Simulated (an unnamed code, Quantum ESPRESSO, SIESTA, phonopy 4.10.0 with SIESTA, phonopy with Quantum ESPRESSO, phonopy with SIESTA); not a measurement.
# CaBe (Pm-3m): bases and programs for finite displacements, part 3 of 3

Wanted: supercells of CaBe (Pm-3m) of one size, with several sources of forces.

Quantum ESPRESSO 7.5; DFT PBEsol, plane waves, GBRV ultrasoft pseudopotentials (first level; the others are named where they enter).

So far. Step 9 (The two compared: Quantum ESPRESSO PBEsol GBRV …): The largest difference on the solved modes is 61.4 cm⁻¹, 17 % of the first level's highest frequency, between 144 and 205 cm⁻¹ as paired by rank; along the path, away from Γ and branch by branch, the interpolated bands part by up to 116 cm⁻¹.

The structure was built from a prototype and need not be the compound's stable phase.

### 12. Force constants by phonopy, SIESTA PBEsol DZP (own cell) (continued)

Level of this step: DFT PBEsol, numerical atomic orbitals (DZP), PseudoDojo norm-conserving pseudopotentials converted to PSML (phonopy 4.10.0 with SIESTA).

No LO-TO term; unit eigenvectors of the mass-weighted matrix. Modes at Γ, with each element's share of the kinetic energy:

```tsv
mode	frequency (cm⁻¹)	symmetry	Be %	Ca %
1	0.0	T1u	18	82
2	0.0	T1u	18	82
3	0.0	T1u	18	82
4	337.3	T1u	82	18
5	337.3	T1u	82	18
6	337.3	T1u	82	18
```

Frequencies (cm⁻¹) at each irreducible wavevector; negative means imaginary. Frequencies by wavevector:

```tsv
q (fractions)	star	mode 1	mode 2	mode 3	mode 4	mode 5	mode 6
0 0 0	1	0	0	0	337.3	337.3	337.3
-0.5 0 0	3	135	135	180.7	217.3	326.1	326.1
-0.5 -0.5 0	3	81.91	81.91	86.11	300.4	300.4	352.9
-0.5 -0.5 -0.5	1	215.6	215.6	215.6	231.6	231.6	231.6
```

The highest mode goes from 352.6 cm⁻¹ in the first level to 352.9 cm⁻¹, in a cell 18.7 % larger. The imaginary modes of the first level are gone.

### 13. Side by side: Quantum ESPRESSO PBEsol GBRV ultrasoft 45 (own cell) and SIESTA PBEsol DZP (own cell)

Modes are paired by rank here, not by symmetry.

The SIESTA run has an energy shift of 0.01 Ry.

Worked out from the results:

| Item | Value |
| --- | --- |
| root-mean-square difference | 53.17 cm⁻¹ |
| largest difference | 130.5 cm⁻¹ |
| root-mean-square difference on the path | 36.6 cm⁻¹ |
| largest difference on the path | 130.5 cm⁻¹ |

The 12 of 21 modes that differ most. Frequencies side by side:

```tsv
q (reciprocal lattice)	mode	Quantum ESPRESSO PBEsol GBRV ultrasoft 45 (own cell) (cm⁻¹)	SIESTA PBEsol DZP (own cell) (cm⁻¹)
-0.5 0 0	3	155.8	180.7
-0.5 0 0	4	192.4	217.3
-0.5 -0.5 0	1	-48.55	81.91
-0.5 -0.5 0	2	-48.55	81.91
-0.5 -0.5 0	3	125.9	86.11
-0.5 -0.5 0	4	245	300.4
-0.5 -0.5 0	5	245	300.4
-0.5 -0.5 -0.5	1	143.8	215.6
-0.5 -0.5 -0.5	2	143.8	215.6
-0.5 -0.5 -0.5	3	143.8	215.6
-0.5 -0.5 -0.5	4	217.6	231.6
-0.5 -0.5 -0.5	5	217.6	231.6
```

Lines: Quantum ESPRESSO PBEsol GBRV ultrasoft 45 (own cell). Phonon branches along the path, in cm⁻¹:

```tsv
point	branch 1	branch 2	branch 3	branch 4	branch 5	branch 6
Γ	0	0	0	342	342	342
halfway	95	100	100	283	337	337
X	145	145	156	192	330	330
halfway	67	136	163	217	274	342
M	-49	-49	126	245	245	353
halfway	71	120	167	252	294	339
Γ	0	0	0	342	342	342
halfway	126	126	172	256	282	282
R	144	144	144	218	218	218
halfway	65	172	176	217	261	282
X	145	145	156	192	330	330
R	144	144	144	218	218	218
halfway	86	86	178	235	235	269
M	-49	-49	126	245	245	353
```

The same for SIESTA PBEsol DZP (own cell):

```tsv
point	branch 1	branch 2	branch 3	branch 4	branch 5	branch 6
Γ	0	0	0	337	337	337
X	135	135	181	217	326	326
M	82	82	86	300	300	353
Γ	0	0	0	337	337	337
R	216	216	216	232	232	232
X	135	135	181	217	326	326
R	216	216	216	232	232	232
M	82	82	86	300	300	353
```

The first set of phonon branches as a text plot (rows in cm⁻¹):

```
    345 |****      *****************                           **
    328 | *  ******           ***   **                 ***
    311 |  *      *          * *     **               *       *
    294 |          *          *       **             **
    278 |   *               **         **           **       *
    261 |    *      **    **            **         **
    244 |             ****               **      ***        * ***
    227 |     *     **    ***              **** ****       ***
    211 |          *                        ******* ***   **
    194 |      ****                              ***   *** **
    177 |        * *        *           *           ****     *
    161 |       *          *           * ****   **** ** **    *
    144 |      ******        *        *  * ******      ****
    127 |     *  *  ********* *         *       *       *  *   **
    110 |    *    *          *       * *         *     *    *
     94 |   *                 **      *           *          *
     77 |  *       *     *  *  *    **             *  *
     60 |  *               * ** *                   **
     43 | *         * *   *    **  **                         *
     27 | *          *          ** *
     10 |*               *       *
     -7 |               *         *
    -24 |
    -40 |             ***                                      **
         Γ      X      M          Γ            R         R      M
```

Differences on the mesh leave out the acoustic modes at Γ and count each listed wavevector once.

The largest difference on the solved modes is 130.5 cm⁻¹, 37 % of the first level's highest frequency, between 49i and 82 cm⁻¹ as paired by rank.

### 14. The ladder

Results are set side by side.

No LO-TO term in any row. Ladder, by row:

```tsv
level	volume (Å³/atom)	highest (cm⁻¹)	mean of the real modes (cm⁻¹)	deepest imaginary point, path included (cm⁻¹; 0: none)	zero-point energy (eV/cell)	supercell
Quantum ESPRESSO PBEsol GBRV ultrasoft 45 (own cell)	21.15	352.6	200.4	-48.6	–	2x2x2
SIESTA PBEsol TZP (own cell)	24.8	361.1	213.9	-54	–	2x2x2
SIESTA PBEsol DZP (own cell)	25.11	352.9	214.4	0	0.07975	2x2x2
```

The highest mode spans 352.6 to 361.1 cm⁻¹ over the rows.

### 15. Results

| Item | Value |
| --- | --- |
| space group after relaxation | Pm-3m |
| highest optical zone-centre mode (no LO-TO term) (first level) | 342.5 cm⁻¹ |
| lowest mode on the q mesh (acoustic ones at the zone centre apart) (first level) | -48.5 cm⁻¹ |
| highest frequency, Quantum ESPRESSO PBEsol GBRV ultrasoft 45 (own cell) | 352.6 cm⁻¹ |
| highest frequency, SIESTA PBEsol TZP (own cell) | 361.1 cm⁻¹ |
| highest frequency, SIESTA PBEsol DZP (own cell) | 352.9 cm⁻¹ |

**Reading.** Each in its own relaxed cell, SIESTA PBEsol TZP misses Quantum ESPRESSO PBEsol GBRV ultrasoft 45 by 8.8 %, and SIESTA PBEsol DZP, the farthest, misses it by 15 % of its highest frequency (root mean square). With Quantum ESPRESSO PBEsol, CaBe is unstable, with a mode at 49i cm⁻¹, and its spectrum reaches 353 cm⁻¹. SIESTA PBEsol TZP (own cell) and SIESTA PBEsol DZP (own cell) stand 12 % apart by the same measure. Imaginary modes count as negative numbers here; near zero a small change of the force constants moves a frequency far, so these shares overstate differences in soft modes and another measure could rank the levels otherwise. Where modes are paired by rank, a crossing of modes can hide larger changes than these shares show. These are harmonic frequencies at zero temperature: anharmonic shifts and linewidths and thermal expansion are left out. In a metal the frequencies hang on the k mesh and the smearing, most of all near Kohn anomalies. The unnamed code's run uses PAW files made for PBE under another functional. The q mesh stands for a supercell only 7.0 Å across, so branches between the solved wavevectors are rough. The structure is a hypothetical one, built on a prototype. The electrons are smeared by 0.1 eV in the forces, which acts like an electron temperature; in a metal or semimetal, modes can move by several per cent with it and with the k mesh.

Wall times in the study that this comes from, which may hold more runs than are used here (PBEsol, CaBe), all on 4 threads of Arm Neoverse V1, shared host:

| program | run | atoms | k-mesh | cutoff | basis | supercell | wall time |
| --- | --- | --- | --- | --- | --- | --- | --- |
| unnamed code | SCF | 2 | 6×6×6 | 420 eV | – | – | 0.37 s |

[Host names and launcher messages were left out of these logs when they were recorded.]

[Logs are printed without paths, hosts, clocks, repeated set-up lines and the standing remarks that a program may print on its own settings, such as how far it seeks lower states.]

[Hosts, paths, dates, database ids (printed as entryN), source tags and the programs' standing remarks are cut or masked in the printed files.]
